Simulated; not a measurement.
**A ladder of settings on AlN(11-20)/C(110) interface (80 atoms)**

One fixed geometry of AlN(11-20)/C(110) interface (80 atoms) is solved on a ladder of settings. A setting counts as converged where the r.m.s. difference of forces stays under 1 % of the r.m.s. force.

Program: an electronic-structure code. Level of theory: Kohn-Sham DFT, PBE, PAW (set soft_2), plane waves. Results are calculated unless marked as measured.

## (1) The starting structure

The cell holds 80 atoms: 16 Al, 16 N and 48 C. Its edges and angles: a = 10.741 Å, b = 5.013 Å, c = 22.270 Å, α = 90.0°, β = 90.0°, γ = 90.0°. It derives from AlN and C. Wurtzite AlN(11-20), 4 repeat layers, 2 surface cells, strained -0.37 and +0.63 %; diamond-structure C(110), 4 layers, 6 cells, +0.37 and -0.62 %; outer planes 1.82 Å apart, 12 Å of vacuum above; not relaxed, displaced by a Gaussian of 0.02 Å. Regions: AlN, 32 atoms (16 Al and 16 N); C, 48 atoms (48 C). Vacuum lies along c.

Structure file:

```xyz
80
Lattice="10.7406 0.0000 0.0000 0.0000 5.0132 0.0000 0.0000 0.0000 22.2705" Properties=species:S:1:pos:R:3
Al    5.4057    0.0042    6.0039
N     3.5803    0.5675    6.0162
Al    3.5931    2.5039    6.0050
N     5.3744    3.0919    6.0277
Al    2.6887    0.0105    7.5613
N     0.8967    0.6228    7.5506
Al    0.9102    2.4932    7.5635
N     2.6787    3.1043    7.5129
Al    5.3613    0.0240    9.0917
N     3.5902    0.6078    9.1273
Al    3.5943    2.4798    9.0979
N     5.3680    3.1301    9.1596
Al    2.6938    0.0234   10.6693
N     0.9119    0.6018   10.6420
Al    0.9280    2.4806   10.6622
N     2.6566    3.0878   10.6607
Al   10.7266    5.0092    6.0028
N     8.9384    0.5921    6.0317
Al    8.9573    2.4957    5.9979
N     0.0323    3.0882    5.9665
Al    8.0592    0.0224    7.5432
N     6.2473    0.5962    7.5495
Al    6.2712    2.4764    7.5697
N     8.0852    3.1046    7.5764
Al    0.0085    0.0154    9.1271
N     8.9516    0.5872    9.0824
Al    8.9645    2.4961    9.1296
N    10.7279    3.0739    9.1329
Al    8.0668    0.0037   10.6798
N     6.2764    0.5914   10.6796
Al    6.2620    2.4996   10.6299
N     8.0111    3.0713   10.6433
C     4.6224    1.3652   12.4632
C     1.9623    0.1700   12.4688
C     2.8378    0.1480   13.7157
C     3.7446    1.3644   13.8010
C     4.6454    1.4305   14.9836
C     1.9867    0.1556   15.0444
C     2.8440    0.1567   16.2690
C     3.7628    1.4139   16.2753
C     4.6790    3.8980   12.4782
C     1.9240    2.6486   12.4795
C     2.8402    2.6208   13.7182
C     3.7317    3.9222   13.7714
C     4.6345    3.9185   15.0308
C     1.9708    2.6437   14.9589
C     2.8661    2.5850   16.2851
C     3.7232    3.9056   16.3091
C     1.0806    1.3837   12.4862
C     9.0941    0.1448   12.4851
C     9.9931    0.1689   13.7349
C     0.1765    1.4224   13.7906
C     1.0409    1.4158   15.0141
C     9.1279    0.1613   15.0119
C     9.9985    0.1630   16.2935
C     0.1634    1.3920   16.2913
C     1.0586    3.8990   12.4746
C     9.1182    2.6575   12.4802
C    10.0038    2.6539   13.7496
C     0.1765    3.9130   13.6955
C     1.0591    3.8862   14.9927
C     9.1082    2.6413   14.9996
C    10.0391    2.6587   16.2889
C     0.1941    3.8833   16.2766
C     8.1794    1.3926   12.5211
C     5.4947    0.1270   12.4770
C     6.4255    0.1298   13.7280
C     7.2801    1.3818   13.7643
C     8.2162    1.3955   15.0359
C     5.5162    0.1415   15.0170
C     6.4162    0.1455   16.2900
C     7.3203    1.4085   16.2612
C     8.1993    3.9074   12.4973
C     5.5482    2.6402   12.4755
C     6.4246    2.6368   13.7616
C     7.3047    3.8869   13.7389
C     8.2420    3.8893   15.0121
C     5.5432    2.6038   15.0239
C     6.4263    2.6591   16.3038
C     7.3136    3.8754   16.2503
```

Before any run, some limits are plain. The cell is under 6 Å thick along one periodic direction, so every atom has periodic images of itself close by, which move with it. The host structure and its lattice constant were typed by rule, without a check against the phase diagram. The main run has no spin polarisation, so any moments at edges, vacancies or dangling bonds can't form in it.

## (2) Plane-wave single point

This run is the reference for what follows, at a cutoff of 420 eV.

File input.yaml:

```yaml
crystal:
  lattice:
    - [10.7406, 0.0, 0.0]
    - [0.0, 5.0132, 0.0]
    - [0.0, 0.0, 22.27049]
  atoms:
    - { symbol: Al, position: [0.5033, 0.00084, 0.26959] }
    - { symbol: "N", position: [0.33334, 0.11321, 0.27014] }
    - { symbol: Al, position: [0.33453, 0.49947, 0.26964] }
    - { symbol: "N", position: [0.50038, 0.61675, 0.27066] }
    [... 70 atom lines left out ...]
    - { symbol: C, position: [0.59816, 0.52598, 0.61793] }
    - { symbol: C, position: [0.6801, 0.77534, 0.61691] }
    - { symbol: C, position: [0.76737, 0.77582, 0.67408] }
    - { symbol: C, position: [0.5161, 0.51939, 0.67461] }
    - { symbol: C, position: [0.59832, 0.53041, 0.73208] }
    - { symbol: C, position: [0.68093, 0.77304, 0.72968] }
kpoints:
  mp_grid: { grid: [1, 3, 1] }
hamiltonian:
  xc: pbe
scf:
  occupations: { method: gaussian, width: 0.025 }
output:
  forces: true
  populations: true
  dos:
    method: { smearing: { sigma: 0.08 } }
    de: 0.1
    projected:
      site_lists:
        Al: [Al]
        C: [32, 33, 34, 35, 36, 37, 38, 39, 40, 41, 42, 43, 44, 45, 46, 47, 48, 49, 50, 51, 52, 53, 54, 55, 56, 57, 58, 59, 60, 61, 62, 63, 64, 65, 66, 67, 68, 69, 70, 71, 72, 73, 74, 75, 76, 77, 78, 79]
        "N": ["N"]
        AlN: [0, 1, 2, 3, 4, 5, 6, 7, 8, 9, 10, 11, 12, 13, 14, 15, 16, 17, 18, 19, 20, 21, 22, 23, 24, 25, 26, 27, 28, 29, 30, 31]
  eigenvalues: true
  write_density: true
  write_potential: true
  volumetric_format: npy
  elf: true
```

Started as:

```
> dft run input.yaml --threads 4 --pin off --max-ram 8192MiB --backend cpu --events-out ev --progress --plain --runs-dir out
```

Numbers of over 12 decimals in the logs are rounded to 6 here.

The program printed:

```text
Engine: dft, aarch64-unknown-linux-gnu
Pseudopotentials: kind: paw
Pseudopotential: Al, paw, valence charge 3, recommended cutoff 420 eV (normal), Al.paw
Pseudopotential: N, paw, valence charge 5, recommended cutoff 420 eV (normal), N.paw
Pseudopotential: C, paw, valence charge 4, recommended cutoff 420 eV (normal), C.paw
[... 5 lines on functional and potentials left out ...]
Crystal: 80 atoms, lattice volume = 1199.150 Å³
Basis set: ecut = 420 eV, 23489 PW (Γ), exchange–correlation on 144×72×300 points (8 copies of the dense FFT grid, shifted against one another)
Bands: 240, of which v1, the nominal top of the filled ones, is band 160 counted from 1 (159 counted from 0)
Symmetry: 1 space group operations
Space group: P1 (ITA 1), of the structure as read, at distance tolerance 1.1e-4 Å
k-points: 2 of 3 (time reversal used)
[... 7 lines on functional and potentials left out ...]
Initial density: superposition of atomic densities (neutral atoms: chi_scale 0, normalization atom), corrected by the library's trained network
Initial wavefunctions: pseudopotential atomic-orbital guess
Functional: x = pbe(κ = 0.804, μ = 0.219515), c = pbe(β = 0.066725)
SCF iter   1: F=—  HF=-26768.921728 eV  |F-HF|=—  |Δ(HF+E_count)|=         —  Δρ=1.96e-2  dr2=3.80e1  ethr=1.77e-3  ⟨swp⟩=8.0  Hψ=2541  notcnv=0  defer=127
preconditioner: auto → LDOS  [insulator: Δε(μ)=0.103 eV  Ē_g=13.375 eV  σ=0.025 eV  W_gap=0.50  n_scr=214 (ndim 8)  ℏωp=19.2 eV  f_vac=0.396  D(μ)=30.09/eV (n_scr^D=194)  ε∞_Penn≈3.1  β→1.0]
SCF iter   2: F=—  HF=-26767.690067 eV  |F-HF|=—  |Δ(HF+E_count)|=    1.23e0  Δρ=1.21e-2  dr2=5.10e0  ethr=1.77e-3  ⟨swp⟩=2.0  Hψ=582  notcnv=0  defer=142
SCF iter   3: F=—  HF=-26767.528807 eV  |F-HF|=—  |Δ(HF+E_count)|=   1.61e-1  Δρ=7.48e-3  dr2=2.09e0  ethr=1.59e-3  ⟨swp⟩=2.5  Hψ=521  notcnv=0  defer=142
SCF iter   4: F=—  HF=-26767.430355 eV  |F-HF|=—  |Δ(HF+E_count)|=   9.85e-2  Δρ=4.14e-3  dr2=4.51e-1  ethr=6.53e-4  ⟨swp⟩=2.0  Hψ=619  notcnv=0  defer=142
SCF iter   5: F=—  HF=-26767.381956 eV  |F-HF|=—  |Δ(HF+E_count)|=   4.84e-2  Δρ=1.44e-3  dr2=5.50e-2  ethr=1.41e-4  ⟨swp⟩=2.0  Hψ=704  notcnv=0  defer=142
SCF iter   6: F=—  HF=-26767.380187 eV  |F-HF|=—  |Δ(HF+E_count)|=   1.77e-3  Δρ=7.71e-4  dr2=1.33e-2  ethr=1.72e-5  ⟨swp⟩=2.5  Hψ=612  notcnv=0  defer=142
SCF iter   7: F=—  HF=-26767.379763 eV  |F-HF|=—  |Δ(HF+E_count)|=   4.24e-4  Δρ=3.62e-4  dr2=2.86e-3  ethr=4.16e-6  ⟨swp⟩=3.0  Hψ=620  notcnv=0  defer=142
SCF iter   8: F=—  HF=-26767.379745 eV  |F-HF|=—  |Δ(HF+E_count)|=   1.71e-5  Δρ=2.34e-4  dr2=1.04e-3  ethr=8.94e-7  ⟨swp⟩=2.0  Hψ=615  notcnv=0  defer=142
SCF iter   9: F=—  HF=-26767.379791 eV  |F-HF|=—  |Δ(HF+E_count)|=   4.51e-5  Δρ=1.41e-4  dr2=3.51e-4  ethr=3.25e-7  ⟨swp⟩=2.0  Hψ=590  notcnv=0  defer=142
SCF iter  10: F=—  HF=-26767.379775 eV  |F-HF|=—  |Δ(HF+E_count)|=   1.54e-5  Δρ=7.74e-5  dr2=1.03e-4  ethr=1.10e-7  ⟨swp⟩=2.0  Hψ=596  notcnv=0  defer=142
SCF iter  11: F=—  HF=-26767.379803 eV  |F-HF|=—  |Δ(HF+E_count)|=   2.75e-5  Δρ=4.07e-5  dr2=2.76e-5  ethr=3.23e-8  ⟨swp⟩=2.5  Hψ=628  notcnv=0  defer=142
SCF iter  12: F=—  HF=-26767.378582 eV  |F-HF|=—  |Δ(HF+E_count)|=   1.22e-3  Δρ=2.44e-5  dr2=9.31e-6  ethr=8.63e-9  ⟨swp⟩=2.5  Hψ=763  notcnv=0  defer=142
SCF iter  13: F=—  HF=-26767.378586 eV  |F-HF|=—  |Δ(HF+E_count)|=   3.61e-6  Δρ=1.38e-5  dr2=3.16e-6  ethr=2.91e-9  ⟨swp⟩=3.0  Hψ=636  notcnv=0  defer=142
SCF iter  14: F=—  HF=-26767.378587 eV  |F-HF|=—  |Δ(HF+E_count)|=   1.55e-6  Δρ=8.26e-6  dr2=1.18e-6  ethr=9.86e-10  ⟨swp⟩=2.0  Hψ=589  notcnv=0  defer=142
SCF iter  15: F=—  HF=-26767.378589 eV  |F-HF|=—  |Δ(HF+E_count)|=   1.02e-6  Δρ=4.41e-6  dr2=3.13e-7  ethr=3.68e-10  ⟨swp⟩=2.5  Hψ=599  notcnv=0  defer=142
SCF iter  16: F=—  HF=-26767.378589 eV  |F-HF|=—  |Δ(HF+E_count)|=   3.87e-7  Δρ=2.53e-6  dr2=1.06e-7  ethr=3.13e-11  ⟨swp⟩=36.0  Hψ=6089  notcnv=0
SCF iter  17: F=-26767.378589 eV  HF=-26767.378589 eV  |F-HF|=4.10e-9  |Δ(HF+E_count)|=   8.62e-8  Δρ=1.29e-6  dr2=3.00e-8  ethr=3.13e-11  ⟨swp⟩=12.0  Hψ=3378  notcnv=0
SCF 1 converged in 17 iterations: F = -26767.378589 eV  dr2 = 3.00e-8
  greatest PAW one-centre occupation: 0.803 electrons in one spin orbital (limit 2), on the N atom at site 13 (counted from 0), in its partial waves of l = 0
WARN: The output density's exchange-correlation potential varies sharply where the density is thin. Do not read a vacuum level from v_tot or v_xc, or from such a field of the output density. On a cell that repeats whose density bears no net charge and no dipole along the vacuum's axis use v_es (v_loc + v_h of the components); [...]
SCF converged after 17 iterations
Free energy (F): -26767.378589 eV
Harris-Foulkes:  -26767.378589 eV  (|F-HF|=4.10e-9)
Internal energy: -26767.372402 eV  (E = F + TS)
E sigma→0 (E₀):  -26767.375495 eV
Entropy (-TS):   -0.006187 eV (-0.077 meV/atom)
Fermi energy:    3.120892 eV
--- Per-component energies (eV) ---
  E_band       = -1482.772581
  E_kinetic    = 6809.401601
  E_local      = -159796.247121  (includes V_loc(G=0)·N_el)
  E_nonlocal   = 2168.374740
  E_hartree    = 77278.779182
  E_xc         = -3908.094796
  E_vxc        = -4550.204679  (∫ρ·V_xc dr)
  E_paw        = -14268.246514  (= ΣΔE_a)
  E_vpaw       = -671.639068  (= ΣTr[D̂ρ^β])
  E_aug_tail   = 0.001899  (compensation charges beyond the density's cutoff)
  E_ewald      = 64948.658606
  E_smearing   = -0.006187  (= −TS)
  E_closure    = -0.000000  (closes the sum)
  Σ components = -26767.378589   (vs F -26767.378589, Δ=0.00e0)
--- Forces (eV/Å), atoms counted from 1 ---
  atom   1  Al    -2.26479180    -1.38859947     0.97305083
  atom   2  N      0.79540416     1.35065129    -0.71572046
  atom   3  Al     1.54183331    -1.39002578     0.96296112
  atom   4  N     -0.15319430     1.06826358    -0.58868508
  atom   5  Al     0.13035454    -0.13281808    -0.87674533
  atom   6  N      0.37480209    -0.56058443    -0.17097509
  atom   7  Al    -0.82416797     0.58958605    -0.83757124
  atom   8  N     -0.01658691     0.22614072     0.69657522
  atom   9  Al     0.10040654    -0.87941016     0.93135399
  atom  10  N     -0.20018993    -0.43280639     0.12270973
  atom  11  Al     0.04466107     0.26690300     0.52812220
  atom  12  N     -0.32050707    -0.35736061    -0.93203892
  atom  13  Al     0.65680648    -0.82400170     0.19072284
  atom  14  N     -0.78594336     2.34645524    -2.07667111
[...]
atom  79  C      4.06706258    -0.60453626    -1.85394221
  atom  80  C     -4.06287174     0.89779657    -1.01431622
  max |Σ_I F_I| component: 1.18e-4 eV/Å
--- Band table (eV) ---
  k-point 0: bands = ["-17.7368", "-16.8381", "-16.6627", "-15.2227", [... 224 levels ...], "10.9814", "11.0286", "11.0815", "11.1557", "11.1984", "11.2507", "11.3236", "11.3542", "11.4396", "11.5450", "11.5687", "11.5841"]
  k-point 1: bands = ["-17.2313", "-16.3567", "-16.1668", "-15.6769", [... 224 levels ...], "11.1394", "11.1892", "11.2148", "11.2552", "11.3177", "11.3736", "11.4467", "11.4803", "11.5171", "11.5512", "11.6418", "11.6917"]
--- Löwdin populations: 80 sites ---
  site symbol       q [e]
     0     Al      1.8679
     1      N      5.9913
     2     Al      1.8645
[...]
79      C      3.9907
  spilling = 0.007232 (of n_electrons = 320.000000)
```

Run time: 48 s. Hardware: 4 threads of Arm Neoverse V2, shared host; peak memory 2.5 GiB.

The program notes that the exchange-correlation potential is rough where the density is thin.

Numbers from this run:

* free energy: -26767.3786 eV
* free energy per atom: -334.5922 eV/atom
* SCF cycles: 17
* r.m.s. force component: 1.575 eV/Å
* longest force: 5.074 eV/Å
* Fermi energy: 3.121 eV
* levels partly filled by over 2 per cent: 3
* spilling of the projection: 0.007232

The r.m.s. force component of 1.6 eV/Å sets the scale for the differences below.

## (3) Cutoff 350 eV

The basis is cut, and this run measures the price in accuracy. It goes from 420 to 350 eV.

Changes to input.yaml since step 2:

```diff
@@ -17,3 +17,3 @@
   dos:
-    method: { smearing: { sigma: 0.08 } }
+    method: { smearing: { sigma: 0.15 } }
     de: 0.1
@@ -26,5 +26,3 @@
   eigenvalues: true
-  write_density: true
-  write_potential: true
-  volumetric_format: npy
-  elf: true
+basis:
+  ecutwfc: "350 eV"
```

The program printed:

```text
Warning: basis.ecutwfc = 350 eV is below the records' recommended 420 eV, and the density's cutoff is lower with it unless basis.ecutrho_ratio is high enough to keep the records' density cutoff: compare with a run at a higher cutoff
[...]
Crystal: 80 atoms, lattice volume = 1199.150 Å³
Basis set: ecut = 350 eV, 17857 PW (Γ), exchange–correlation on 144×64×288 points (8 copies of the dense FFT grid, shifted against one another)
Bands: 240, of which v1, the nominal top of the filled ones, is band 160 counted from 1 (159 counted from 0)
Symmetry: 1 space group operations
[...]
k-points: 2 of 3 (time reversal used)
[...]
SCF iter   1: F=—  HF=-26766.586903 eV  |F-HF|=—  |Δ(HF+E_count)|=         —  Δρ=1.98e-2  dr2=3.80e1  ethr=1.77e-3  ⟨swp⟩=8.0  Hψ=2528  notcnv=0  defer=127
[...]
SCF iter  15: F=—  HF=-26765.064118 eV  |F-HF|=—  |Δ(HF+E_count)|=   1.74e-6  Δρ=4.25e-6  dr2=3.00e-7  ethr=4.86e-10  ⟨swp⟩=2.5  Hψ=607  notcnv=0  defer=142
SCF iter  16: F=-26765.064119 eV  HF=-26765.064119 eV  |F-HF|=3.21e-8  |Δ(HF+E_count)|=   2.31e-7  Δρ=2.33e-6  dr2=8.51e-8  ethr=3.13e-11  ⟨swp⟩=30.5  Hψ=4378  notcnv=0
SCF 1 converged in 16 iterations: F = -26765.064119 eV  dr2 = 8.51e-8
[...]
SCF converged after 16 iterations
Free energy (F): -26765.064119 eV
[...]
Internal energy: -26765.058002 eV  (E = F + TS)
E sigma→0 (E₀):  -26765.061060 eV
Entropy (-TS):   -0.006116 eV (-0.076 meV/atom)
Fermi energy:    3.121846 eV
[...]
Σ components = -26765.064119   (vs F -26765.064119, Δ=0.00e0)
--- Forces (eV/Å), atoms counted from 1 ---
  atom   1  Al    -2.26771128    -1.38911080     0.97794898
  atom   2  N      0.80003696     1.35270017    -0.70077239
  atom   3  Al     1.54398929    -1.38928780     0.96792328
  atom   4  N     -0.15689949     1.06757658    -0.57287638
[...]
atom  80  C     -4.06980221     0.90978608    -1.02743328
  max |Σ_I F_I| component: 8.36e-5 eV/Å
--- Band table (eV) ---
[...]
--- Löwdin populations: 80 sites ---
  site symbol       q [e]
     0     Al      1.8659
     1      N      5.9943
     2     Al      1.8624
[...]
79      C      3.9907
  spilling = 0.007196 (of n_electrons = 320.000000)
```

Run time: 32 s. Hardware: 4 threads; peak memory 2 GiB; 2.1 min of CPU time.

The program notes that the cutoff lies under the one recommended for these potentials.

Forces differ from the reference by 9.9 meV/Å r.m.s., 0.63 % of their size, within a tolerance of 1 %; the energy by +29 meV/atom.

## (4) K-mesh 2×4×1

Large cells are often run on few k-points; this run checks whether the reference had enough.

Changes to input.yaml since step 3:

```diff
@@ -8,3 +8,3 @@
 kpoints:
-  mp_grid: { grid: [1, 3, 1] }
+  mp_grid: { grid: [2, 4, 1] }
 hamiltonian:
@@ -17,3 +17,3 @@
   dos:
-    method: { smearing: { sigma: 0.15 } }
+    method: { smearing: { sigma: 0.1 } }
     de: 0.1
@@ -26,3 +26 @@
   eigenvalues: true
-basis:
-  ecutwfc: "350 eV"
```

The program printed:

```text
[...]
Crystal: 80 atoms, lattice volume = 1199.150 Å³
Basis set: ecut = 420 eV, 23489 PW (Γ), exchange–correlation on 144×72×300 points (8 copies of the dense FFT grid, shifted against one another)
Bands: 240, of which v1, the nominal top of the filled ones, is band 160 counted from 1 (159 counted from 0)
Symmetry: 1 space group operations
[...]
k-points: 6 of 8 (time reversal used)
[...]
SCF iter   1: F=—  HF=-26769.081912 eV  |F-HF|=—  |Δ(HF+E_count)|=         —  Δρ=2.15e-2  dr2=4.96e1  ethr=1.77e-3  ⟨swp⟩=7.8  Hψ=7420  notcnv=0  defer=376
[...]
SCF iter  21: F=—  HF=-26767.437931 eV  |F-HF|=—  |Δ(HF+E_count)|=   5.34e-8  Δρ=2.63e-6  dr2=1.31e-7  ethr=8.25e-11  ⟨swp⟩=2.3  Hψ=1761  notcnv=0  defer=430
SCF iter  22: F=-26767.437931 eV  HF=-26767.437931 eV  |F-HF|=1.53e-8  |Δ(HF+E_count)|=   8.10e-9  Δρ=1.91e-6  dr2=7.03e-8  ethr=3.13e-11  ⟨swp⟩=29.8  Hψ=13381  notcnv=0
SCF 1 converged in 22 iterations: F = -26767.437931 eV  dr2 = 7.03e-8
[...]
SCF converged after 22 iterations
Free energy (F): -26767.437931 eV
[...]
Internal energy: -26767.428421 eV  (E = F + TS)
E sigma→0 (E₀):  -26767.433176 eV
Entropy (-TS):   -0.009510 eV (-0.119 meV/atom)
Fermi energy:    3.152187 eV
[...]
Σ components = -26767.437931   (vs F -26767.437931, Δ=0.00e0)
--- Forces (eV/Å), atoms counted from 1 ---
  atom   1  Al    -2.25422748    -1.38759906     0.95733872
  atom   2  N      0.78864945     1.34848256    -0.71272818
  atom   3  Al     1.52851297    -1.39081374     0.95055127
  atom   4  N     -0.14435233     1.06456797    -0.57853933
[...]
atom  80  C     -4.09676403     0.74083309    -0.98240431
  max |Σ_I F_I| component: 1.52e-4 eV/Å
--- Band table (eV; the first three rows and the last of 6) ---
[...]
--- Löwdin populations: 80 sites ---
  site symbol       q [e]
     0     Al      1.8692
     1      N      5.9903
     2     Al      1.8657
[...]
79      C      3.9825
  spilling = 0.007239 (of n_electrons = 320.000000)
```

It took 2 min on 4 threads; peak memory 4.4 GiB; 7.8 min of CPU time.

Forces differ from the reference by 79 meV/Å r.m.s., 5.0 % of their size, far over a tolerance of 1 %; the energy by -0.74 meV/atom. It took 2 min and 22 cycles; the reference's time can't be set against it, since the two runs asked for unlike analyses. This is the tighter run, so the reference isn't converged in this setting (nor is this run shown to be).

(Part 1 of 2 ends here.)

[Logs are printed without paths, hosts, clocks, repeated set-up lines and the standing remarks that a program may print on its own settings, such as how far it seeks lower states.]

[Hosts, paths, dates, database ids (printed as entryN), source tags and the programs' standing remarks are cut or masked in the printed files.]
